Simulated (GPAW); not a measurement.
Records of electronic-structure calculations.

```cif
data_zr2h2co2
_symmetry_space_group_name_H-M 'P 1'
_symmetry_Int_Tables_number 1
_cell_length_a 3.2769
_cell_length_b 3.2769
_cell_length_c 25.1819
_cell_angle_alpha 90.000
_cell_angle_beta 90.000
_cell_angle_gamma 120.000
_cell_volume 234.18
loop_
_atom_site_label
_atom_site_type_symbol
_atom_site_fract_x
_atom_site_fract_y
_atom_site_fract_z
_atom_site_occupancy
H1 H 0.33333 0.66667 0.35740 1
O2 O 0.33333 0.66667 0.39617 1
Zr3 Zr 0.66667 0.33333 0.45030 1
C4 C 0.00000 0.00000 0.50000 1
Zr5 Zr 0.33333 0.66667 0.54970 1
O6 O 0.66667 0.33333 0.60383 1
H7 H 0.66667 0.33333 0.64260 1
_calc_subject 'STM contrast on Zr2C(OH)2 MXene monolayer'
_calc_method 'GPAW, PAW setups; slab in vacuum (and 1 further level or step)'
_calc_program 'GPAW 26.7.0'
_calc_settings_of_one_run 'mode pw, cutoff 500 eV, PBE, k mesh (12, 12), fermi-dirac smearing, smearing width 0.05 eV, nbands 160, dipole on, probe 6.8 Å, height 3.5 Å, vac 9 Å, STM (-2, -1, 1.5) V'
_calc_cost '2 runs, 25 min in all on 1 thread of Arm Neoverse V2, shared host (the runs of this entry)'
_calc_notes 'The layer’s cell and atoms come from the relaxation; spin-orbit coupling and temperature are left out.'
_calc_work_function_both_faces '2.10 eV'
_calc_dipole_along_the_normal '-2.5e-4 e Å'
_calc_corrugation_at_minus_2_v '0.0391 Å'
_calc_corrugation_at_minus_1_v '0.0389 Å'
_calc_corrugation_at_1p5_v '0.0466 Å'
```

[Logs are printed without paths, hosts, clocks, repeated set-up lines and the standing remarks that a program may print on its own settings, such as how far it seeks lower states.]

[Hosts, paths, dates, database ids (printed as entryN), source tags and the programs' standing remarks are cut or masked in the printed files.]
